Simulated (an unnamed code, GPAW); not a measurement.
# A 6-layer slab of Mo(100): simulated STM images

Wanted: filled- and empty-state images of a 6-layer slab of Mo(100), with its work function.

Main program and level: GPAW 26.7.0 and the unnamed code; unnamed-code plane waves; slab in vacuum with a dipole correction, relaxation, in the first sound run; inputs show where later runs differ.

### 1. Set-up

The cell holds 6 atoms: 6 Mo. Cell: a = 3.150 Å, b = 3.150 Å, c = 21.875 Å, α = 90.0°, β = 90.0°, γ = 90.0°. Vacuum lies along c.

### 2. Relaxation

Forces are removed first; all later runs use this geometry. The lowest 3 atoms are held at bulk positions and keep their forces.

Contents of input.yaml:

```yaml
crystal:
  lattice:
    - [3.15, 0.0, 0.0]
    - [0.0, 3.15, 0.0]
    - [0.0, 0.0, 21.875]
  atoms:
    - { symbol: Mo, position: [0.5, 0.5, 0.32] }
    - { symbol: Mo, position: [0.0, 0.0, 0.392] }
    - { symbol: Mo, position: [0.5, 0.5, 0.464] }
    - { symbol: Mo, position: [0.0, 0.0, 0.536] }
    - { symbol: Mo, position: [0.5, 0.5, 0.608] }
    - { symbol: Mo, position: [0.0, 0.0, 0.68] }
kpoints:
  mp_grid: { grid: [10, 10, 1] }
hamiltonian:
  xc: pbe
scf:
  occupations: { method: fermi_dirac, width: 0.1 }
efield:
  axis: 3
  dipole_correction: true
  ramp_width: 0.05
relax:
  f_tol: 0.02
  max_steps: 60
  constraints: [{ sites: [0, 1, 2] }]
output:
  write_potential: true
  write_density: true
  volumetric_format: npy
```

The run is started by

```bash
$ dft run input.yaml --threads 4 --pin off --max-ram 8192MiB --backend cpu --events-out ev --progress --plain --runs-dir out
```

Numbers of over 12 decimals in the logs are rounded to 6 here.

Log:

```text
Engine: dft, x86_64-unknown-linux-gnu
Pseudopotentials: kind: paw
Pseudopotential: Mo, paw, valence charge 14, recommended cutoff 420 eV (normal), Mo.paw
Functional definition: PBE
  parameter kappa = 0.804
  parameter beta = 0.066725
  exchange = pbe_x(kappa = kappa, mu = beta*pi^2/3)
  correlation = pbe_c(beta = beta)
Crystal: 6 atoms, lattice volume = 217.055 Å³
Basis set: ecut = 420 eV, 4289 PW (Γ), exchange–correlation on 48×48×300 points (8 copies of the dense FFT grid, shifted against one another)
Bands: 51, of which v1, the nominal top of the filled ones, is band 42 counted from 1 (41 counted from 0)
Symmetry: 8 space group operations
k-points: 21 of 100
Non-local potential: Mo, projectors of the file, l = 0: 3, l = 1: 2, l = 2: 2, l = 3: 1
PAW form: soft (Blöchl's): semilocal exchange-correlation on the pseudo side does not see the compensation charge
PAW one-centre angular grid: Mo, 590 points (default); XC on 64 Gauss nodes
Initial density: superposition of atomic densities (neutral atoms: chi_scale 0, normalization atom), corrected by the library's trained network
Initial wavefunctions: pseudopotential atomic-orbital guess
Functional: x = pbe(κ = 0.804, μ = 0.219515), c = pbe(β = 0.066725)
SCF iter   1: F=—  HF=-29731.971474 eV  |F-HF|=—  |Δ(HF+E_count)|=         —  Δρ=6.90e-3  dr2=4.40e-1  ethr=1.77e-3  p=0.000 e·Å  D=7.35e-14 V/Å  ΔV_dip=-0.00 eV  dr2_dipole=1.16e-8  V_vac-E_F(+/−)=4.05/4.05 eV  ⟨swp⟩=8.3  Hψ=4916  notcnv=0
efield: sawtooth ramp at fractional position 0.9750 (placed from the atoms, in the widest stretch of the axis that holds none; the zero of the levels goes with the place), width 0.0500; the density the first Hamiltonian is built on has a dipole p = 0.000 e·Å; the dipole correction subtracts the counter field D = 7.35e-14 V/Å, which shifts the + side's vacuum level by -0.00 eV against the − side's; the planar-averaged density in the ramp window peaks in size at 4.5e-5 e/Å³
preconditioner: auto → LDOS  [metal: Δε(μ)=0.036 eV  Ē_g=3.681 eV  σ=0.100 eV  W_gap=0.09  n_scr=52 (ndim 8)  ℏωp=15.1 eV  f_vac=0.477  D(μ)=6.23/eV (n_scr^D=42)  β→1.0]
SCF iter   2: F=—  HF=-29731.946426 eV  |F-HF|=—  |Δ(HF+E_count)|=   2.50e-2  Δρ=2.57e-3  dr2=3.77e-2  ethr=5.24e-4  p=-0.000 e·Å  D=-5.85e-6 V/Å  ΔV_dip=0.00 eV  dr2_dipole=1.39e-9  V_vac-E_F(+/−)=3.93/3.93 eV  ⟨swp⟩=2.0  Hψ=1428  notcnv=0
SCF iter   3: F=—  HF=-29731.947011 eV  |F-HF|=—  |Δ(HF+E_count)|=   5.85e-4  Δρ=5.93e-4  dr2=1.51e-3  ethr=4.49e-5  p=-0.000 e·Å  D=-5.63e-6 V/Å  ΔV_dip=0.00 eV  dr2_dipole=1.50e-7  V_vac-E_F(+/−)=3.94/3.94 eV  ⟨swp⟩=2.0  Hψ=1343  notcnv=0
SCF iter   4: F=—  HF=-29731.947256 eV  |F-HF|=—  |Δ(HF+E_count)|=   2.45e-4  Δρ=2.71e-4  dr2=3.38e-4  ethr=1.80e-6  p=-0.000 e·Å  D=-1.14e-7 V/Å  ΔV_dip=0.00 eV  dr2_dipole=3.25e-8  V_vac-E_F(+/−)=3.93/3.93 eV  ⟨swp⟩=3.2  Hψ=2168  notcnv=0
SCF iter   5: F=—  HF=-29731.947235 eV  |F-HF|=—  |Δ(HF+E_count)|=   2.06e-5  Δρ=9.71e-5  dr2=3.41e-5  ethr=4.02e-7  p=-0.000 e·Å  D=-9.05e-8 V/Å  ΔV_dip=0.00 eV  dr2_dipole=9.04e-9  V_vac-E_F(+/−)=3.93/3.93 eV  ⟨swp⟩=2.0  Hψ=1494  notcnv=0
SCF iter   6: F=-29731.947245 eV  HF=-29731.947247 eV  |F-HF|=1.79e-6  |Δ(HF+E_count)|=   1.19e-5  Δρ=3.89e-5  dr2=5.34e-6  ethr=1.19e-8  p=-0.000 e·Å  D=-3.84e-7 V/Å  ΔV_dip=0.00 eV  dr2_dipole=9.72e-10  V_vac-E_F(+/−)=3.93/3.93 eV  ⟨swp⟩=13.1  Hψ=10643  notcnv=0
SCF 1 converged in 6 iterations: F = -29731.947245 eV  dr2 = 5.34e-6
  Residual-converged pass: ⟨swp⟩=1.0  Hψ=1155  notcnv=0  max |occ|·‖R‖ = 7.1e-9 eV (tolerance 1.0e-8 eV)  dr2=5.34e-6  dr2_onsite=8.55e-8  max |Δocc| = 4.6e-11
  greatest PAW one-centre occupation: 0.998 electrons in one spin orbital (limit 2), on the Mo atom at site 5 (counted from 0), in its partial waves of l = 0
relax step   1: F+E_penalty+E_count = -29731.94724521 eV  Δ(F+E_penalty+E_count) = +0.000e0 eV  max|allowed force component| = 1.467e0 eV/Å  Δτ_max = 0.0000 Å  (6 SCF iters, dr2 threshold 1.00e-5 eV, accepted)
Initial density: handed on by an earlier stage of this run
Initial wavefunctions: those handed on with the density
iter 1 solved again at ethr=2.01e-3 eV; its pass at ethr=3.10e-3 eV (dr2=1.69e0 eV) is discarded
SCF iter   1: F=—  HF=-29732.050558 eV  |F-HF|=—  |Δ(HF+E_count)|=         —  Δρ=1.26e-2  dr2=1.99e0  ethr=2.01e-3  p=-0.000 e·Å  D=-8.95e-9 V/Å  ΔV_dip=0.00 eV  dr2_dipole=9.07e-1  V_vac-E_F(+/−)=4.01/4.01 eV  ⟨swp⟩=1.0  Hψ=3889  notcnv=0
efield: sawtooth ramp at fractional position 0.9750 (handed on by an earlier solve), width 0.0500; the density the first Hamiltonian is built on has a dipole p = -0.000 e·Å; the dipole correction subtracts the counter field D = -8.95e-9 V/Å, which shifts the + side's vacuum level by +0.00 eV against the − side's; the planar-averaged density in the ramp window peaks in size at 6.9e-6 e/Å³
preconditioner: auto → LDOS  [metal: Δε(μ)=0.048 eV  Ē_g=3.813 eV  σ=0.100 eV  W_gap=0.12  n_scr=52 (ndim 8)  ℏωp=15.1 eV  f_vac=0.488  D(μ)=6.25/eV (n_scr^D=42)  β→1.0]
SCF iter   2: F=—  HF=-29732.031580 eV  |F-HF|=—  |Δ(HF+E_count)|=   1.90e-2  Δρ=7.71e-3  dr2=3.67e-1  ethr=2.01e-3  p=-0.001 e·Å  D=-9.66e-4 V/Å  ΔV_dip=0.02 eV  dr2_dipole=9.27e-3  V_vac-E_F(+/−)=3.93/3.91 eV  ⟨swp⟩=2.5  Hψ=2007  notcnv=0
SCF iter   3: F=—  HF=-29732.008892 eV  |F-HF|=—  |Δ(HF+E_count)|=   2.27e-2  Δρ=4.55e-3  dr2=1.17e-1  ethr=4.37e-4  p=-0.001 e·Å  D=-1.03e-3 V/Å  ΔV_dip=0.02 eV  dr2_dipole=4.53e-4  V_vac-E_F(+/−)=3.96/3.93 eV  ⟨swp⟩=2.5  Hψ=1846  notcnv=0
SCF iter   4: F=—  HF=-29731.997161 eV  |F-HF|=—  |Δ(HF+E_count)|=   1.17e-2  Δρ=5.37e-4  dr2=1.76e-3  ethr=1.39e-4  p=-0.001 e·Å  D=-8.69e-4 V/Å  ΔV_dip=0.02 eV  dr2_dipole=1.24e-4  V_vac-E_F(+/−)=3.95/3.93 eV  ⟨swp⟩=2.3  Hψ=1533  notcnv=0
SCF iter   5: F=—  HF=-29731.996876 eV  |F-HF|=—  |Δ(HF+E_count)|=   2.85e-4  Δρ=3.18e-4  dr2=5.30e-4  ethr=2.09e-6  p=-0.001 e·Å  D=-4.62e-4 V/Å  ΔV_dip=0.01 eV  dr2_dipole=2.94e-5  V_vac-E_F(+/−)=3.94/3.93 eV  ⟨swp⟩=2.2  Hψ=1608  notcnv=0
SCF iter   6: F=-29731.996839 eV  HF=-29731.996860 eV  |F-HF|=2.06e-5  |Δ(HF+E_count)|=   1.56e-5  Δρ=8.10e-5  dr2=2.98e-5  ethr=1.19e-7  p=-0.000 e·Å  D=-2.15e-4 V/Å  ΔV_dip=0.00 eV  dr2_dipole=9.81e-9  V_vac-E_F(+/−)=3.93/3.93 eV  ⟨swp⟩=12.5  Hψ=10955  notcnv=0
SCF 2 converged in 6 iterations: F = -29731.996839 eV  dr2 = 2.98e-5
  greatest PAW one-centre occupation: 0.999 electrons in one spin orbital (limit 2), on the Mo atom at site 5 (counted from 0), in its partial waves of l = 0
relax step   2: F+E_penalty+E_count = -29731.99683940 eV  Δ(F+E_penalty+E_count) = -4.959e-2 eV  max|allowed force component| = 1.368e0 eV/Å  Δτ_max = 0.1948 Å  (6 SCF iters, dr2 threshold 1.00e-4 eV, accepted)
iter 1 solved again at ethr=2.65e-3 eV; its pass at ethr=3.10e-3 eV (dr2=2.23e0 eV) is discarded
SCF iter   1: F=—  HF=-29732.128396 eV  |F-HF|=—  |Δ(HF+E_count)|=         —  Δρ=9.45e-3  dr2=2.08e0  ethr=2.65e-3  p=-0.000 e·Å  D=-2.15e-4 V/Å  ΔV_dip=0.00 eV  dr2_dipole=1.07e0  V_vac-E_F(+/−)=3.89/3.88 eV  ⟨swp⟩=1.0  Hψ=3472  notcnv=0
efield: sawtooth ramp at fractional position 0.9750 (handed on by an earlier solve), width 0.0500; the density the first Hamiltonian is built on has a dipole p = -0.000 e·Å; the dipole correction subtracts the counter field D = -2.15e-4 V/Å, which shifts the + side's vacuum level by +0.00 eV against the − side's; the planar-averaged density in the ramp window peaks in size at 7.2e-6 e/Å³
preconditioner: auto → LDOS  [metal: Δε(μ)=0.031 eV  Ē_g=3.791 eV  σ=0.100 eV  W_gap=0.08  n_scr=52 (ndim 8)  ℏωp=15.1 eV  f_vac=0.487  D(μ)=6.53/eV (n_scr^D=52)  β→1.0]
SCF iter   2: F=—  HF=-29732.096033 eV  |F-HF|=—  |Δ(HF+E_count)|=   3.24e-2  Δρ=2.67e-3  dr2=3.42e-2  ethr=2.48e-3  p=0.005 e·Å  D=3.78e-3 V/Å  ΔV_dip=-0.08 eV  dr2_dipole=3.89e-3  V_vac-E_F(+/−)=3.84/3.92 eV  ⟨swp⟩=1.3  Hψ=1079  notcnv=0
SCF iter   3: F=—  HF=-29732.095363 eV  |F-HF|=—  |Δ(HF+E_count)|=   6.70e-4  Δρ=2.90e-3  dr2=3.60e-2  ethr=4.07e-5  p=0.004 e·Å  D=3.03e-3 V/Å  ΔV_dip=-0.07 eV  dr2_dipole=1.13e-5  V_vac-E_F(+/−)=3.86/3.92 eV  ⟨swp⟩=3.0  Hψ=2290  notcnv=0
SCF iter   4: F=—  HF=-29732.090069 eV  |F-HF|=—  |Δ(HF+E_count)|=   5.29e-3  Δρ=3.85e-4  dr2=7.35e-4  ethr=4.07e-5  p=0.004 e·Å  D=2.96e-3 V/Å  ΔV_dip=-0.06 eV  dr2_dipole=1.44e-6  V_vac-E_F(+/−)=3.86/3.92 eV  ⟨swp⟩=2.2  Hψ=1480  notcnv=0
SCF iter   5: F=-29732.090006 eV  HF=-29732.090013 eV  |F-HF|=7.15e-6  |Δ(HF+E_count)|=   5.66e-5  Δρ=8.98e-5  dr2=2.59e-5  ethr=1.19e-7  p=0.003 e·Å  D=2.66e-3 V/Å  ΔV_dip=-0.06 eV  dr2_dipole=7.26e-6  V_vac-E_F(+/−)=3.87/3.92 eV  ⟨swp⟩=12.6  Hψ=11222  notcnv=0
SCF 3 converged in 5 iterations: F = -29732.090006 eV  dr2 = 2.59e-5
relax step   3: F+E_penalty+E_count = -29732.09000574 eV  Δ(F+E_penalty+E_count) = -9.317e-2 eV  max|allowed force component| = 1.585e-1 eV/Å  Δτ_max = 0.0961 Å  (5 SCF iters, dr2 threshold 1.00e-4 eV, accepted)
[...]
relax step   4: F+E_penalty+E_count = -29732.09189223 eV  Δ(F+E_penalty+E_count) = -1.886e-3 eV  max|allowed force component| = 1.068e-1 eV/Å  Δτ_max = 0.0615 Å  (8 SCF iters, dr2 threshold 1.57e-6 eV, accepted)
[...]
relax step   5: F+E_penalty+E_count = -29732.09358577 eV  Δ(F+E_penalty+E_count) = -1.694e-3 eV  max|allowed force component| = 4.204e-3 eV/Å  Δτ_max = 0.0243 Å  (7 SCF iters, dr2 threshold 7.13e-7 eV, accepted)
iter 1 solved again at ethr=2.95e-10 eV; its pass at ethr=3.10e-3 eV (dr2=2.48e-7 eV) is discarded
SCF iter   1: F=—  HF=-29732.093576 eV  |F-HF|=—  |Δ(HF+E_count)|=         —  Δρ=6.39e-6  dr2=2.48e-7  ethr=2.95e-10  p=0.003 e·Å  D=2.09e-3 V/Å  ΔV_dip=-0.05 eV  dr2_dipole=1.11e-8  V_vac-E_F(+/−)=3.88/3.92 eV  ⟨swp⟩=1.0  Hψ=2647  notcnv=0
efield: sawtooth ramp at fractional position 0.9750 (handed on by an earlier solve), width 0.0500; the density the first Hamiltonian is built on has a dipole p = 0.003 e·Å; the dipole correction subtracts the counter field D = 2.09e-3 V/Å, which shifts the + side's vacuum level by -0.05 eV against the − side's; the planar-averaged density in the ramp window peaks in size at 7.1e-6 e/Å³
preconditioner: auto → LDOS  [metal: Δε(μ)=0.027 eV  Ē_g=3.767 eV  σ=0.100 eV  W_gap=0.07  n_scr=52 (ndim 8)  ℏωp=15.1 eV  f_vac=0.485  D(μ)=6.51/eV (n_scr^D=52)  β→1.0]
SCF iter   2: F=—  HF=-29732.093586 eV  |F-HF|=—  |Δ(HF+E_count)|=   1.01e-5  Δρ=7.82e-6  dr2=3.84e-7  ethr=2.95e-10  p=0.002 e·Å  D=2.05e-3 V/Å  ΔV_dip=-0.04 eV  dr2_dipole=3.50e-13  V_vac-E_F(+/−)=3.88/3.92 eV  ⟨swp⟩=2.0  Hψ=1808  notcnv=0
SCF iter   3: F=-29732.093586 eV  HF=-29732.093586 eV  |F-HF|=3.31e-8  |Δ(HF+E_count)|=   3.39e-8  Δρ=2.41e-6  dr2=3.99e-8  ethr=1.19e-10  p=0.002 e·Å  D=2.05e-3 V/Å  ΔV_dip=-0.04 eV  dr2_dipole=8.92e-11  V_vac-E_F(+/−)=3.88/3.92 eV  ⟨swp⟩=9.0  Hψ=8364  notcnv=0
SCF 6 converged in 3 iterations: F = -29732.093586 eV  dr2 = 3.99e-8
relax step   6: F+E_penalty+E_count = -29732.09358590 eV  Δ(F+E_penalty+E_count) = -1.371e-7 eV  max|allowed force component| = 4.083e-3 eV/Å  Δτ_max = 0.0000 Å  (3 SCF iters, accepted)
NSCF: frozen V_eff on 21 k-points
the band table was solved once a step of the walk had ended and its energy, with any forces and stress, was formed, with the checks that follow a solve (5032 applications of the Hamiltonian). They found nothing against the state; the energy, forces and stress were not computed again (output.eigenvalues in the input reference)
WARN: The output density's exchange-correlation potential varies sharply where the density is thin. Do not read a vacuum level from v_tot or v_xc, or from such a field of the output density. On a cell that repeats whose density bears no net charge and no dipole along the vacuum's axis use v_es (v_loc + v_h of the components); under efield.dipole_correction with no amplitude use v_es + v_field, which holds any externa [...]
SCF converged after 3 iterations
Free energy (F): -29732.093586 eV
Harris-Foulkes:  -29732.093586 eV  (|F-HF|=3.31e-8)
Internal energy: -29731.881228 eV  (E = F + TS)
E sigma→0 (E₀):  -29731.987407 eV
Entropy (-TS):   -0.212358 eV (-35.393 meV/atom)
Fermi energy:    6.918198 eV
Dipole field:    D = 0.002036 V/Å  (p = 0.002442 e·Å, saw-weighted, corrected)
Work function:   Φ+ = 3.8775 eV   Φ− = 3.9221 eV
Levels:          The Fermi level and band energies are counted from a zero that moves with the ramp; work functions are not
--- Per-component energies (eV) ---
  E_band       = -1491.522741
  E_kinetic    = 2639.816318
  E_local      = -82198.172063  (includes V_loc(G=0)·N_el)
  E_nonlocal   = 861.244911
  E_hartree    = 39718.851965
  E_xc         = -1095.736948
  E_vxc        = -1366.943470  (∫ρ·V_xc dr)
  E_paw        = -19208.636805  (= ΣΔE_a)
  E_vpaw       = -865.206096  (= ΣTr[D̂ρ^β])
  E_aug_tail   = 0.000255  (compensation charges beyond the density's cutoff)
  E_efield     = 0.000002  (sawtooth field / dipole correction)
  E_vefield    = 0.003359  (∫n·V_field dr)
  E_ewald      = 29550.751136
  E_smearing   = -0.212358  (= −TS)
  E_closure    = 0.000000  (closes the sum)
  Σ components = -29732.093586   (vs F -29732.093586, Δ=0.00e0)
--- Forces (eV/Å), atoms counted from 1 ---
  atom   1  Mo     0.00000000     0.00000000     1.49982418
  atom   2  Mo    -0.00000000    -0.00000000    -1.61980840
  atom   3  Mo     0.00000000    -0.00000000     0.12642496
  atom   4  Mo    -0.00000000    -0.00000000    -0.00408340
  atom   5  Mo    -0.00000000     0.00000000    -0.00366272
  atom   6  Mo     0.00000000     0.00000000     0.00135111
  max |Σ_I F_I| component: 4.57e-5 eV/Å
--- Band table (eV; the first three rows and the last of 21) ---
  k-point 0: bands = [... 38 lower, 5.9943, 6.4391, 6.5278, 6.5278, 6.8524, 6.9256, 7.2632, 7.3906, ... 5 higher]
  k-point 1: bands = [... 38 lower, 6.1551, 6.3301, 6.4595, 6.7306, 6.8957, 6.9807, 7.1390, 7.4905, ... 5 higher]
  k-point 2: bands = [... 38 lower, 5.8734, 6.1582, 6.3483, 6.8172, 6.9440, 7.2521, 7.6425, 7.7247, ... 5 higher]
  k-point 20: bands = [... 38 lower, 6.7982, 6.7982, 8.4370, 8.5152, 8.9710, 8.9966, 8.9966, 9.0152, ... 5 higher]
--- Relaxed structure (6 steps of the walk, 6 accepted, 0 SCFs on fresh bases) ---
  F+E_penalty+E_count = -29732.09358590 eV   max|allowed force component| = 4.083e-3 eV/Å
  atoms:
    - { symbol: Mo, position: [0.500000, 0.500000, 0.32] }
    - { symbol: Mo, position: [0.0, 0.0, 0.392000] }
    - { symbol: Mo, position: [0.500000, 0.500000, 0.464] }
    - { symbol: Mo, position: [-1.123951669011196e-18, 0.0, 0.535167] }
    - { symbol: Mo, position: [0.500000, 0.500000, 0.610005] }
    - { symbol: Mo, position: [-8.837945775679988e-18, 0, 0.673450] }
```

It took 18 s on 4 threads of Intel Xeon Platinum 8488C (Sapphire Rapids), shared host; peak memory 0.69 GiB.

The steps of the relaxation:

| step | energy less that of the first step (eV) | largest force component (eV/Å) |
| --- | --- | --- |
| 1 | 0.0000 | 1.4666 |
| 2 | -0.0496 | 1.3683 |
| 3 | -0.1428 | 0.1585 |
| 4 | -0.1446 | 0.1068 |
| 5 | -0.1463 | 0.0042 |
| 6 | -0.1463 | 0.0041 |

The run keeps the 8 symmetry operations that it works with, so distortions that break them were not tested.

The atoms that moved most (Å):

| atom | dx | dy | dz | length |
| --- | --- | --- | --- | --- |
| Mo6 | 0.000 | 0.000 | -0.143 | 0.143 |
| Mo5 | 0.000 | 0.000 | 0.044 | 0.044 |
| Mo4 | 0.000 | 0.000 | -0.018 | 0.018 |

The relaxed structure:

```
Mo
1.0
     3.15000    0.00000    0.00000
     0.00000    3.15000    0.00000
     0.00000    0.00000   21.87500
Mo
6
Direct
  0.50000 0.50000 0.32000
  0.00000 0.00000 0.39200
  0.50000 0.50000 0.46400
  0.00000 0.00000 0.53517
  0.50000 0.50000 0.61000
  0.00000 0.00000 0.67345
```

This step gave:

```
free energy             : -29732.0936 eV
smearing term TS        : 0.2124 eV
symmetry operations     : 8
upper work function     : 3.878 eV
lower work function     : 3.922 eV
dipole along the normal : 0.002442 e·Å
dipole field            : 0.002036 V/Å
vacuum level above      : 10.80 eV
vacuum level below      : 10.84 eV
```

The electrostatic potential energy of an electron (with the applied field's), less the Fermi level, planar mean by z:

z (Å), electrostatic potential energy of an electron (with the applied field's), less the Fermi level, planar mean (eV) and a bar from the least value:
```
      0.0        3.9 ##############################
      0.5        3.9 ##############################
      1.0        3.9 ##############################
      1.5        3.9 ##############################
      2.0        3.9 ##############################
      2.5        3.9 ##############################
      3.0        3.9 ##############################
      3.5        3.9 ##############################
      4.0        3.9 ##############################
      4.5        3.8 ##############################
      5.0        3.4 #############################
      5.5        2.5 ############################
      6.0       -0.3 ########################
      6.5       -9.1 ##########
      7.0      -15.7 
      7.5      -10.9 ########
      8.0       -9.9 #########
      8.5      -15.9 
      9.0      -12.4 #####
      9.5       -9.6 ##########
     10.0      -15.6 #
     10.5      -13.5 ####
     11.0       -9.4 ##########
     11.5      -15.1 #
     12.0      -14.0 ###
     12.5       -8.0 ############
     13.0      -13.4 ####
     13.5      -15.9 
     14.0      -12.2 ######
     14.5      -15.3 #
     15.0      -13.5 ####
     15.5       -3.6 ###################
     16.0        1.7 ###########################
     16.5        3.1 #############################
     17.0        3.6 ##############################
     17.5        3.8 ##############################
     18.0        3.8 ##############################
     18.5        3.9 ##############################
     19.0        3.9 ##############################
     19.5        3.9 ##############################
     20.0        3.9 ##############################
     20.5        3.9 ##############################
     21.0        3.9 ##############################
     21.5        3.9 ##############################
```

The valence density, planar mean oscillates, so the rows of the table below give means over windows of 1.6 Å about each position, cut where the curve ends. Its maxima inside the range that stand out by 2 % of the span (Å: e/Å³): 7.0: 1.16, 8.6: 1.18, 10.2: 1.18, 11.7: 1.18, 13.4: 1.19, 14.7: 1.18. Its minima: 7.7: 0.567, 9.3: 0.547, 10.9: 0.566, 12.5: 0.491, 14.0: 0.762.

The valence density, planar mean by z; means over each step:

| z (Å) | valence density, planar mean (e/Å³) |
| --- | --- |
| 2.40 | 7.2e-5 |
| 4.00 | 0.00223 |
| 5.60 | 0.100 |
| 7.20 | 0.862 |
| 8.80 | 0.891 |
| 10.40 | 0.902 |
| 12.00 | 0.871 |
| 13.60 | 0.980 |
| 15.20 | 0.667 |
| 16.80 | 0.0165 |
| 18.40 | 5.0e-4 |
| 20.00 | 1.6e-5 |

The relaxation lowered the energy of the cell by 0.146 eV.

(Part 1 of 3 ends here.)

[Logs are printed without paths, hosts, clocks, repeated set-up lines and the standing remarks that a program may print on its own settings, such as how far it seeks lower states.]

[Hosts, paths, dates, database ids (printed as entryN), source tags and the programs' standing remarks are cut or masked in the printed files.]
